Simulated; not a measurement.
# Calculated records

**Simulated STM of Ta(110)-(2x1)-Si surface alloy**

The cell holds 8 atoms: 7 Ta and 1 Si. Cell: a = 5.733 Å, b = 2.867 Å, c = 24.322 Å, α = 90.0°, β = 90.0°, γ = 70.5°. Vacuum lies along c.

```yaml
method: plane-wave DFT, PBE, built-in PAW; Tersoff-Hamann images (and 3 further levels or steps)
program: unnamed code
settings_of_one_run: cutoff 420 eV, 12×22×1 k-mesh, Fermi-Dirac occupations, smearing width 0.05 eV, surface Ta(110)-(2x1)-Si surface alloy, biases (-0.05, -0.4, -1.2, 0.05, 0.4, 1.2) V, heights (2.5, 4) Å
cost: 6 runs, 12 min in all on 4 threads of Arm Neoverse V1, shared host (the runs of this entry)
notes: The program’s warnings: xc potential rough in thin density. Windows of 0.1 eV or less hold few states of the mesh, so their images are sensitive to sampling. The in-plane cell was held at the value typed in, not relaxed. Spin-orbit coupling is left out, which matters for the bands of elements this heavy.
work_function: 4.18 eV
filled_states_sample_bias_minus_0p05_v_setpoint_the_mean_density_at_2p5_a: corrugation 1.1 Å, highest 1.4 Å off the nearest upper atom (Ta)
filled_states_sample_bias_minus_0p05_v_setpoint_the_mean_density_at_4_a: corrugation 0.69 Å, highest 1.4 Å off the nearest upper atom (Ta)
filled_states_sample_bias_minus_0p4_v_setpoint_the_mean_density_at_2p5_a: corrugation 0.86 Å, highest 1.4 Å off the nearest upper atom (Ta)
filled_states_sample_bias_minus_0p4_v_setpoint_the_mean_density_at_4_a: corrugation 0.54 Å, highest 1.4 Å off the nearest upper atom (Ta)
filled_states_sample_bias_minus_1p2_v_setpoint_the_mean_density_at_2p5_a: corrugation 0.65 Å, highest 1.4 Å off the nearest upper atom (Ta)
filled_states_sample_bias_minus_1p2_v_setpoint_the_mean_density_at_4_a: corrugation 0.39 Å, highest 1.4 Å off the nearest upper atom (Ta)
empty_states_sample_bias_plus_0p05_v_setpoint_the_mean_density_at_2p5_a: corrugation 0.81 Å, highest 1.4 Å off the nearest upper atom (Ta)
empty_states_sample_bias_plus_0p05_v_setpoint_the_mean_density_at_4_a: corrugation 0.58 Å, highest 1.4 Å off the nearest upper atom (Ta)
empty_states_sample_bias_plus_0p4_v_setpoint_the_mean_density_at_2p5_a: corrugation 0.99 Å, highest 1.4 Å off the nearest upper atom (Ta)
empty_states_sample_bias_plus_0p4_v_setpoint_the_mean_density_at_4_a: corrugation 0.75 Å, highest 1.4 Å off the nearest upper atom (Ta)
empty_states_sample_bias_plus_1p2_v_setpoint_the_mean_density_at_2p5_a: corrugation 1.4 Å, highest 1.4 Å off the nearest upper atom (Ta)
empty_states_sample_bias_plus_1p2_v_setpoint_the_mean_density_at_4_a: corrugation 0.97 Å, highest 1.4 Å off the nearest upper atom (Ta)
```

The bright spots lie over a site between the upper atoms in the filled states and over a site between the upper atoms in the empty states, with corrugations from 0.39 to 1.4 Å. Between 3 and 5 Å the density falls as exp(−2κz) with κ from 0.97 to 1.19 Å⁻¹, so the current drops by a factor of 6.9 to 11 per ångström.

[Logs are printed without paths, hosts, clocks, repeated set-up lines and the standing remarks that a program may print on its own settings, such as how far it seeks lower states.]

[Hosts, paths, dates, database ids (printed as entryN), source tags and the programs' standing remarks are cut or masked in the printed files.]
